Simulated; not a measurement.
# Calculated records

```
! title: The WGe2N4 monolayer between two gates
! method: plane-wave DFT, PBE-D3(BJ), built-in PAW (and 1 further level or step)
! program: unnamed code
! settings of one run: cutoff 420 eV, 54×54×1 k-mesh, Fermi-Dirac occupations, smearing width 0.02585 eV, 1 layers, stack WGe2N4 monolayer, gates two, alike, added electrons 0, PAW set soft 2, distance from the layer to a gate 5 Å
! cost: 12 runs, 16 min in all on 4 threads of AMD EPYC 9R14 (Zen 4), shared host (the runs of this entry)
! notes: The program’s warnings: xc potential rough in thin density. Spin-orbit coupling is left out, which matters for the bands of elements this heavy. The outer anions sit over the metal atoms, one of several polytypes of such layers and not the lowest for every compound.
! gap with uncharged gates: 1.60 eV
! gate voltage at 10×10¹³ holes per cm²: -4.86 V
! Fermi level shift at 10×10¹³ holes per cm²: -0.80 eV
! gate voltage at 10×10¹³ electrons per cm²: +4.97 V
! Fermi level shift at 10×10¹³ electrons per cm²: +0.97 eV
! total capacitance near 8×10¹³ holes per cm²: 3.91 µF/cm²
! mean quantum capacitance near 4.5×10¹³ electrons per cm²: 61 µF/cm²
CELL_PARAMETERS angstrom
2.99737 0.00000 0.00000
-1.49868 2.59580 0.00000
0.00000 0.00000 44.87245
ATOMIC_POSITIONS crystal
N 0.00000 0.00000 0.41674
Ge 0.33333 0.66667 0.43091
N 0.33333 0.66667 0.47275
W 0.00000 0.00000 0.50000
N 0.33333 0.66667 0.52725
Ge 0.33333 0.66667 0.56909
N 0.00000 0.00000 0.58326
```

[Logs are printed without paths, hosts, clocks, repeated set-up lines and the standing remarks that a program may print on its own settings, such as how far it seeks lower states.]

[Hosts, paths, dates, database ids (printed as entryN), source tags and the programs' standing remarks are cut or masked in the printed files.]

[Maps of the electrostatic potential energy from the program leave out the sawtooth potential of an applied field or a dipole correction, so their vacuum need not be flat; planar profiles and work functions include it.]
